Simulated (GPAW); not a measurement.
**TiO2 (1T monolayer): sheet polarisability**

What do local fields do to the response of TiO2 (1T monolayer)?

Method: PBE and many-body steps on it, plane waves, in GPAW 26.7.0.

## (1) The structure

The cell holds 3 atoms: 1 Ti and 2 O. Cell: a = 2.984 Å, b = 2.984 Å, c = 13.600 Å, α = 90.0°, β = 90.0°, γ = 120.0°. Vacuum lies along c.

As a file:

```xyz
3
Lattice="2.9842 0.0000 0.0000 -1.4921 2.5844 0.0000 0.0000 0.0000 13.6000" Properties=species:S:1:pos:R:3
Ti    0.0000    0.0000    6.8000
O     0.0000    1.7229    7.7712
O     1.4921    0.8615    5.8288
```

The structure was relaxed with PBE. The runs that relaxed it are not among those shown.

## (2) Empty states on the mesh, 24×24×1 mesh, 139 bands

This step: GPAW 26.7.0; DFT, PBE, plane waves, PAW.

The sums over transitions need many empty states on a uniform mesh; this step solves for them.

Input file run.py:

```python
import json
import numpy as np
from gpaw.mpi import world
from gpaw import GPAW

calc = GPAW('gs.gpw').fixed_density(kpts={'size': (24, 24, 1), 'gamma': True},
    nbands=162,
    convergence={'bands': 139},
    txt='nscf.txt')
calc.write('full.gpw', mode='all')
res = {}
kpts = calc.get_ibz_k_points()
res['kpts'] = kpts
res['eigenvalues'] = [calc.get_eigenvalues(kpt=k) for k in range(len(kpts))]
res['n_electrons'] = calc.get_number_of_electrons()

if world.rank == 0:
    with open('result.json', 'w') as f:
        json.dump(res, f, default=lambda x: x.tolist())
```

Launch:

```console
$ mpirun -n 8 gpaw python run.py
```

Numbers of over 12 decimals in the logs are rounded to 6 here.

The program printed:

```text
Diagonalizing LCAO Hamiltonian
Converting LCAO to pw mode
convergence criteria:
- Maximum integral of absolute [eigenst]ate change: 4e-08 eV^2 / valence electron
maximum number of iterations: 100

SCF iterations
|iter     |     time |      energy | eigst |  dens |
|iter:   1|  |             | +4.35 |       |
|iter:   2|  |             | +3.11 |       |
|iter:   3|  |             | +1.99 |       |
[...]
|iter:  13|  |             | -6.42 |       |
|iter:  14|  |             | -7.04 |       |
|iter:  15|  |             | -7.63c|       |
SCF steps: 15
  __  _  _
 | _ |_)|_||  |
 |__||  | ||/\| - 26.7.0

Input parameters:
  mode=PW(ecut=600.0),
  convergence={'bands': 139},
  gpts=array([18, 18, 80]),
  kpts=MonkhorstPack(size=(24, 24, 1), gamma=True),
  maxiter=100,
  nbands=162,
  occupations=Occupations(name='fermi-dirac', width=0.001, fixmagmom=False),
  parallel={},
  xc=XC(name='PBE')
# Writing to full.gpw (mode='all')
  [... matrices ...]

timing:  # [seconds]
  Total: 0.645  # ━━━━━━━━━━━━━━━━━━━━━━━━━━━━━━━━━━━━━━━━━━━━━━━━━━━━━━━━━━━
```

Wall time 3 min (8 MPI ranks of Arm Neoverse V1, shared host); peak memory 2.2 GiB; 24 min of CPU time.

Numbers from this step:

```yaml
gap: 2.729 eV
k_of_the_valence_top: 0.2917, -0.125, 0
k_of_the_conduction_bottom: 0, 0, 0
least_direct_gap: 2.901 eV
k_points_computed: 61
lowest_point_of_the_top_converged_band_above_the_valence_top: 65.5099 eV
```

On this mesh the gap is 2.729 eV.

## (3) RPA response

The response function is computed on a frequency grid, with local fields up to the given cutoff.

This step: linear response, RPA, on PBE, plane waves, PAW.

Input file run.py:

```python
import json
import numpy as np
from gpaw.mpi import world
from gpaw.response.df import DielectricFunction

df = DielectricFunction('full.gpw',
    ecut=50,
    nbands=139,
    eta=0.2,
    frequencies={'type': 'nonlinear', 'domega0': 0.05, 'omega2': 10.0},
    intraband=False,
    truncation='2D',
    txt='df.txt')
res = {'optical': {}, 'eels': []}
for d in 'x':
    y0, y = df.get_polarizability(direction=d, xc='RPA', filename=None)
    res['optical'][d] = [y0.real, y0.imag, y.real, y.imag]
res['w'] = df.get_frequencies()
for q_c in [[0.0416666667, 0, 0], [0.25, 0, 0], [0.5, 0, 0], [0.75, 0, 0], [1.25, 0, 0]]:
    res['eels'].append(df.get_eels_spectrum(q_c=q_c, xc='RPA', filename=None))

if world.rank == 0:
    with open('result.json', 'w') as f:
        json.dump(res, f, default=lambda x: x.tolist())
```

Launch:

```console
$ mpirun -n 8 gpaw python run.py
```

The program printed:

```text
Using integrator: PointIntegrator
NonLinearFrequencyDescriptor(from 0.000 to 131.609 eV, 409 points)
Nonperiodic BCs:  [False False  True]
Using integrator: PointIntegrator
NonLinearFrequencyDescriptor(from 0.000 to 131.609 eV, 409 points)
Nonperiodic BCs:  [False False  True]

Calculating chi0 body with:
    Ground state adapter containing:
    Number of spins: 1
    Number of kpoints: 576
    Number of irreducible kpoints: 61
    Number of completely occupied states: 12
    Number of partially occupied states: 12
    Occupied states memory: 4.74609375 M / cpu

    Linear response parametrization:
    q_c: [0.0, 0.0, 0.0]
    Number of frequency points: 409
    Planewave cutoff: 50.0
    Number of bands: 139
    Number of planewaves: 81
    Broadening (eta): 0.2
    comm.size: 8
    kncomm.size: 8
    blockcomm.size: 1

    Memory estimate of potentially large arrays:
        chi0_wGG: 40.946182 M / cpu
Integrating chi0 body.

Symmetries of q_c:
    Direct symmetries (Uq -> q): 12
    Indirect symmetries (TUq -> q): 0
In total 12 allowed symmetries.

  [... matrices ...]
61 groups of equivalent kpoints. 89.409722% reduction.

Integral kind: spectral function

Calculating chi0 optical extensions with:
    Ground state adapter containing:
    Number of spins: 1
    Number of kpoints: 576
    Number of irreducible kpoints: 61
    Number of completely occupied states: 12
    Number of partially occupied states: 12
    Occupied states memory: 4.74609375 M / cpu

    Linear response parametrization:
    Number of frequency points: 409
    Planewave cutoff: 50.0
    Number of bands: 139
    Number of planewaves: 81
    Broadening (eta): 0.2
Integrating chi0 head and wings.

Symmetries of q_c:
    Direct symmetries (Uq -> q): 12
    Indirect symmetries (TUq -> q): 0
In total 12 allowed symmetries.

  [... matrices ...]
61 groups of equivalent kpoints. 89.409722% reduction.

Integral kind: spectral function wings

Calculating chi0 body with:
    Ground state adapter containing:
    Number of spins: 1
    Number of kpoints: 576
    Number of irreducible kpoints: 61
    Number of completely occupied states: 12
    Number of partially occupied states: 12
    Occupied states memory: 4.74609375 M / cpu

    Linear response parametrization:
    q_c: [0.0416666667, 0.0, 0.0]
    Number of frequency points: 409
    Planewave cutoff: 50.0
    Number of bands: 139
    Number of planewaves: 83
    Broadening (eta): 0.2
    comm.size: 8
    kncomm.size: 8
    blockcomm.size: 1

    Memory estimate of potentially large arrays:
        chi0_wGG: 42.993179 M / cpu
Integrating chi0 body.

Symmetries of q_c:
    Direct symmetries (Uq -> q): 2
    Indirect symmetries (TUq -> q): 0
In total 2 allowed symmetries.

  [... matrices ...]
300 groups of equivalent kpoints. 47.916667% reduction.

Integral kind: spectral function

[... 4 further calls ...]
```

Run time: 3.1 min. Hardware: 8 MPI ranks; peak memory 3.4 GiB; 25 min of CPU time.

This step gave:

* static polarisability of the sheet (Å): 1.980
* the same without local fields: 2.045

The static value is 1.98.

The Im polarisability of the sheet has structure finer than the step of the table below, so its rows give means over 1 eV, whole bins alone (the curve runs from 0 to 39.8 eV). Peaks (eV: height): xx, no local fields 4.4: 2.90, 7.0: 3.41, 36.6: 0.812; xx, local fields 4.4: 2.90, 7.0: 3.29.

RPA, broadening 0.2 eV. The Im polarisability of the sheet by photon energy; means over each step:

| photon energy (eV) | xx, no local fields (Å) | xx, local fields (Å) |
| --- | --- | --- |
| 1 | 0.0371 | 0.0354 |
| 2 | 0.134 | 0.126 |
| 3 | 1.11 | 1.02 |
| 4 | 2.32 | 2.24 |
| 5 | 2.26 | 2.31 |
| 6 | 2.63 | 2.61 |
| 7 | 3.14 | 3.06 |
| 8 | 1.85 | 1.80 |
| 9 | 0.873 | 0.863 |
| 10 | 0.577 | 0.581 |
| 11 | 0.201 | 0.202 |
| 12 | 0.225 | 0.225 |
| 13 | 0.234 | 0.230 |
| 14 | 0.308 | 0.291 |
| 15 | 0.394 | 0.359 |
| 16 | 0.405 | 0.350 |
| 17 | 0.455 | 0.379 |
| 18 | 0.490 | 0.403 |
| 19 | 0.508 | 0.405 |
| 20 | 0.476 | 0.404 |
| 21 | 0.330 | 0.309 |
| 22 | 0.328 | 0.310 |
| 23 | 0.302 | 0.258 |
| 24 | 0.294 | 0.252 |
| 25 | 0.316 | 0.302 |
| 26 | 0.223 | 0.247 |
| 27 | 0.174 | 0.194 |
| 28 | 0.142 | 0.154 |
| 29 | 0.125 | 0.133 |
| 30 | 0.115 | 0.114 |
| 31 | 0.110 | 0.105 |
| 32 | 0.107 | 0.102 |
| 33 | 0.114 | 0.106 |
| 34 | 0.135 | 0.111 |
| 35 | 0.300 | 0.133 |
| 36 | 0.687 | 0.174 |
| 37 | 0.502 | 0.233 |
| 38 | 0.281 | 0.276 |
| 39 | 0.419 | 0.242 |

## (4) RPA response, local-field cutoff (24×24×1 mesh, 139 bands, screening to 15 eV, broadening 0.2 eV)

run.py, as its differences from that of step 3:

```diff
@@ -6,3 +6,3 @@
 df = DielectricFunction('full.gpw',
-    ecut=50,
+    ecut=15,
     nbands=139,
@@ -18,3 +18,3 @@
 res['w'] = df.get_frequencies()
-for q_c in [[0.0416666667, 0, 0], [0.25, 0, 0], [0.5, 0, 0], [0.75, 0, 0], [1.25, 0, 0]]:
+for q_c in [[0.5, 0, 0]]:
     res['eels'].append(df.get_eels_spectrum(q_c=q_c, xc='RPA', filename=None))
```

Launch:

```console
$ mpirun -n 8 gpaw python run.py
```

The program printed:

```text
Using integrator: PointIntegrator
NonLinearFrequencyDescriptor(from 0.000 to 131.609 eV, 409 points)
Nonperiodic BCs:  [False False  True]
Using integrator: PointIntegrator
NonLinearFrequencyDescriptor(from 0.000 to 131.609 eV, 409 points)
Nonperiodic BCs:  [False False  True]

Calculating chi0 body with:
    Ground state adapter containing:
    Number of spins: 1
    Number of kpoints: 576
    Number of irreducible kpoints: 61
    Number of completely occupied states: 12
    Number of partially occupied states: 12
    Occupied states memory: 4.74609375 M / cpu

    Linear response parametrization:
    q_c: [0.0, 0.0, 0.0]
    Number of frequency points: 409
    Planewave cutoff: 15.0
    Number of bands: 139
    Number of planewaves: 9
    Broadening (eta): 0.2
    comm.size: 8
    kncomm.size: 8
    blockcomm.size: 1

    Memory estimate of potentially large arrays:
        chi0_wGG: 0.505508 M / cpu
Integrating chi0 body.

Symmetries of q_c:
    Direct symmetries (Uq -> q): 12
    Indirect symmetries (TUq -> q): 0
In total 12 allowed symmetries.

  [... matrices ...]
61 groups of equivalent kpoints. 89.409722% reduction.

Integral kind: spectral function

Calculating chi0 optical extensions with:
    Ground state adapter containing:
    Number of spins: 1
    Number of kpoints: 576
    Number of irreducible kpoints: 61
    Number of completely occupied states: 12
    Number of partially occupied states: 12
    Occupied states memory: 4.74609375 M / cpu

    Linear response parametrization:
    Number of frequency points: 409
    Planewave cutoff: 15.0
    Number of bands: 139
    Number of planewaves: 9
    Broadening (eta): 0.2
Integrating chi0 head and wings.

Symmetries of q_c:
    Direct symmetries (Uq -> q): 12
    Indirect symmetries (TUq -> q): 0
In total 12 allowed symmetries.

  [... matrices ...]
61 groups of equivalent kpoints. 89.409722% reduction.

Integral kind: spectral function wings

Calculating chi0 body with:
    Ground state adapter containing:
    Number of spins: 1
    Number of kpoints: 576
    Number of irreducible kpoints: 61
    Number of completely occupied states: 12
    Number of partially occupied states: 12
    Occupied states memory: 4.74609375 M / cpu

    Linear response parametrization:
    q_c: [0.5, 0.0, 0.0]
    Number of frequency points: 409
    Planewave cutoff: 15.0
    Number of bands: 139
    Number of planewaves: 14
    Broadening (eta): 0.2
    comm.size: 8
    kncomm.size: 8
    blockcomm.size: 1

    Memory estimate of potentially large arrays:
        chi0_wGG: 1.223206 M / cpu
Integrating chi0 body.

Symmetries of q_c:
    Direct symmetries (Uq -> q): 4
    Indirect symmetries (TUq -> q): 0
In total 4 allowed symmetries.

  [... matrices ...]
157 groups of equivalent kpoints. 72.743056% reduction.

Integral kind: spectral function
```

Run time: 47 s. Hardware: 8 MPI ranks; peak memory 2.7 GiB; 5.5 min of CPU time.

This step gave:

```
static polarisability of the sheet (Å) : 2.045
the same without local fields          : 2.045
```

The static value is 2.05.

The Im polarisability of the sheet has structure finer than the step of the table below, so its rows give means over 1 eV, whole bins alone (the curve runs from 0 to 39.8 eV). Peaks (eV: height): xx, no local fields 4.4: 2.90, 7.0: 3.41, 36.6: 0.812; xx, local fields 4.4: 2.90, 7.0: 3.41, 36.6: 0.812.

RPA, broadening 0.2 eV. Table of Im polarisability of the sheet by photon energy; means over each step:

| photon energy (eV) | xx, no local fields (Å) | xx, local fields (Å) |
| --- | --- | --- |
| 1 | 0.0371 | 0.0371 |
| 2 | 0.134 | 0.134 |
| 3 | 1.11 | 1.11 |
| 4 | 2.32 | 2.32 |
| 5 | 2.26 | 2.26 |
| 6 | 2.63 | 2.63 |
| 7 | 3.14 | 3.14 |
| 8 | 1.85 | 1.85 |
| 9 | 0.873 | 0.873 |
| 10 | 0.577 | 0.577 |
| 11 | 0.201 | 0.201 |
| 12 | 0.225 | 0.225 |
| 13 | 0.234 | 0.234 |
| 14 | 0.308 | 0.308 |
| 15 | 0.394 | 0.394 |
| 16 | 0.405 | 0.405 |
| 17 | 0.455 | 0.455 |
| 18 | 0.490 | 0.490 |
| 19 | 0.508 | 0.508 |
| 20 | 0.476 | 0.476 |
| 21 | 0.330 | 0.330 |
| 22 | 0.328 | 0.328 |
| 23 | 0.302 | 0.302 |
| 24 | 0.294 | 0.294 |
| 25 | 0.316 | 0.316 |
| 26 | 0.223 | 0.223 |
| 27 | 0.174 | 0.174 |
| 28 | 0.142 | 0.142 |
| 29 | 0.125 | 0.125 |
| 30 | 0.115 | 0.115 |
| 31 | 0.110 | 0.110 |
| 32 | 0.107 | 0.107 |
| 33 | 0.114 | 0.114 |
| 34 | 0.135 | 0.135 |
| 35 | 0.300 | 0.300 |
| 36 | 0.687 | 0.687 |
| 37 | 0.502 | 0.502 |
| 38 | 0.281 | 0.281 |
| 39 | 0.419 | 0.419 |

## (5) RPA response, fewer bands (24×24×1 mesh, 14 bands, screening to 50 eV, broadening 0.2 eV)

run.py, as its differences from that of step 4:

```diff
@@ -6,4 +6,4 @@
 df = DielectricFunction('full.gpw',
-    ecut=15,
-    nbands=139,
+    ecut=50,
+    nbands=14,
     eta=0.2,
@@ -18,3 +18,3 @@
 res['w'] = df.get_frequencies()
-for q_c in [[0.5, 0, 0]]:
+for q_c in []:
     res['eels'].append(df.get_eels_spectrum(q_c=q_c, xc='RPA', filename=None))
```

Launch:

```console
$ mpirun -n 8 gpaw python run.py
```

The program printed:

```text
Using integrator: PointIntegrator
NonLinearFrequencyDescriptor(from 0.000 to 60.424 eV, 346 points)
Nonperiodic BCs:  [False False  True]
Using integrator: PointIntegrator
NonLinearFrequencyDescriptor(from 0.000 to 60.424 eV, 346 points)
Nonperiodic BCs:  [False False  True]

Calculating chi0 body with:
    Ground state adapter containing:
    Number of spins: 1
    Number of kpoints: 576
    Number of irreducible kpoints: 61
    Number of completely occupied states: 12
    Number of partially occupied states: 12
    Occupied states memory: 4.74609375 M / cpu

    Linear response parametrization:
    q_c: [0.0, 0.0, 0.0]
    Number of frequency points: 346
    Planewave cutoff: 50.0
    Number of bands: 14
    Number of planewaves: 81
    Broadening (eta): 0.2
    comm.size: 8
    kncomm.size: 8
    blockcomm.size: 1

    Memory estimate of potentially large arrays:
        chi0_wGG: 34.639069 M / cpu
Integrating chi0 body.

Symmetries of q_c:
    Direct symmetries (Uq -> q): 12
    Indirect symmetries (TUq -> q): 0
In total 12 allowed symmetries.

  [... matrices ...]
61 groups of equivalent kpoints. 89.409722% reduction.

Integral kind: spectral function

Calculating chi0 optical extensions with:
    Ground state adapter containing:
    Number of spins: 1
    Number of kpoints: 576
    Number of irreducible kpoints: 61
    Number of completely occupied states: 12
    Number of partially occupied states: 12
    Occupied states memory: 4.74609375 M / cpu

    Linear response parametrization:
    Number of frequency points: 346
    Planewave cutoff: 50.0
    Number of bands: 14
    Number of planewaves: 81
    Broadening (eta): 0.2
Integrating chi0 head and wings.

Symmetries of q_c:
    Direct symmetries (Uq -> q): 12
    Indirect symmetries (TUq -> q): 0
In total 12 allowed symmetries.

  [... matrices ...]
61 groups of equivalent kpoints. 89.409722% reduction.

Integral kind: spectral function wings
```

Run time: 12 s. Hardware: 8 MPI ranks; peak memory 2.8 GiB; 53 s of CPU time.

This step gave:

* static polarisability of the sheet (Å): 1.023
* the same without local fields: 1.038

## (6) RPA response, scissors (24×24×1 mesh, 139 bands, screening to 50 eV, broadening 0.2 eV)

run.py, as its differences from that of step 5:

```diff
@@ -7,3 +7,3 @@
     ecut=50,
-    nbands=14,
+    nbands=139,
     eta=0.2,
@@ -12,2 +12,3 @@
     truncation='2D',
+    eshift=0.5,
     txt='df.txt')
```

Launch:

```console
$ mpirun -n 8 gpaw python run.py
```

The program printed:

```text
Using integrator: PointIntegrator
NonLinearFrequencyDescriptor(from 0.000 to 131.609 eV, 409 points)
Nonperiodic BCs:  [False False  True]
Using integrator: PointIntegrator
NonLinearFrequencyDescriptor(from 0.000 to 131.609 eV, 409 points)
Nonperiodic BCs:  [False False  True]

Calculating chi0 body with:
    Ground state adapter containing:
    Number of spins: 1
    Number of kpoints: 576
    Number of irreducible kpoints: 61
    Number of completely occupied states: 12
    Number of partially occupied states: 12
    Occupied states memory: 4.74609375 M / cpu

[...]
Number of spins: 1
    Number of kpoints: 576
    Number of irreducible kpoints: 61
    Number of completely occupied states: 12
    Number of partially occupied states: 12
    Occupied states memory: 4.74609375 M / cpu

    Linear response parametrization:
    Number of frequency points: 409
    Planewave cutoff: 50.0
    Number of bands: 139
    Number of planewaves: 81
    Broadening (eta): 0.2
Integrating chi0 head and wings.

Symmetries of q_c:
    Direct symmetries (Uq -> q): 12
    Indirect symmetries (TUq -> q): 0
In total 12 allowed symmetries.

  [... matrices ...]
61 groups of equivalent kpoints. 89.409722% reduction.

Integral kind: spectral function wings
```

Wall time 32 s (8 MPI ranks); peak memory 3.2 GiB.

Numbers from this step:

```yaml
static_polarisability_of_the_sheet_a: 1.821
the_same_without_local_fields: 1.880
```

The static value is 1.82.

## (7) RPA response, more bands than the file holds (24×24×1 mesh, 417 bands, screening to 30 eV, broadening 0.2 eV)

run.py, as its differences from that of step 6:

```diff
@@ -6,4 +6,4 @@
 df = DielectricFunction('full.gpw',
-    ecut=50,
-    nbands=139,
+    ecut=30,
+    nbands=417,
     eta=0.2,
@@ -12,3 +12,2 @@
     truncation='2D',
-    eshift=0.5,
     txt='df.txt')
```

Launch:

```console
$ mpirun -n 8 gpaw python run.py
```

The program printed:

```text

--- the script ended with ---
AssertionError: (417, 162)
```

Wall time 14 s (8 MPI ranks); peak memory 1.3 GiB.

The run stopped with an error after 14 s.

The fault put into this input: more bands than the file holds.

## (8) The runs together

Times are wall times on 8 MPI ranks of Arm Neoverse V1, shared host, good to a factor of about two.

The polarisability of a sheet is α = (ε − 1) L / 4π, with L the height of the cell, and does not depend on L.

| run | static polarisability (Å) | without local fields | time |
| --- | --- | --- | --- |
| RPA response | 1.98 | 2.05 | 3.1 min |
| RPA response, local-field cutoff (24×24×1 mesh, 139 bands, screening to 15 eV, broadening 0.2 eV) | 2.05 | 2.05 | 47 s |
| RPA response, fewer bands (24×24×1 mesh, 14 bands, screening to 50 eV, broadening 0.2 eV) | 1.02 | 1.04 | 12 s |
| RPA response, scissors (24×24×1 mesh, 139 bands, screening to 50 eV, broadening 0.2 eV) | 1.82 | 1.88 | 32 s |

## (9) What came out

```
RPA response                                                                                      : static polarisability (Å) 1.98
RPA response, local-field cutoff (24×24×1 mesh, 139 bands, screening to 15 eV, broadening 0.2 eV) : static polarisability (Å) 2.05
RPA response, fewer bands (24×24×1 mesh, 14 bands, screening to 50 eV, broadening 0.2 eV)         : static polarisability (Å) 1.02
RPA response, scissors (24×24×1 mesh, 139 bands, screening to 50 eV, broadening 0.2 eV)           : static polarisability (Å) 1.82
```

In the optical limit the electronic static polarisability (Å) is 1.98, against 2.05 without local fields. RPA response, local-field cutoff (24×24×1 mesh, 139 bands, screening to 15 eV, broadening 0.2 eV): static polarisability (Å) = 2.05. RPA response, fewer bands (24×24×1 mesh, 14 bands, screening to 50 eV, broadening 0.2 eV): static polarisability (Å) = 1.02. RPA response, scissors (24×24×1 mesh, 139 bands, screening to 50 eV, broadening 0.2 eV): static polarisability (Å) = 1.82. ε(0) converges slowly with a Γ-centred mesh, and this one is not shown settled. Unless a shift is named, the levels are those of the density functional, and only a kernel with a long-range part can bind an exciton.

[Paths, hosts, dates, memory and timing lines, banners, echoed tables and standing remarks are left out of the program output.]

[Logs are printed without paths, hosts, clocks, repeated set-up lines and the standing remarks that a program may print on its own settings, such as how far it seeks lower states.]

[Runs of the session that timed out or met a known fault of the program may be left out.]

[Hosts, paths, dates, database ids (printed as entryN), source tags and the programs' standing remarks are cut or masked in the printed files.]
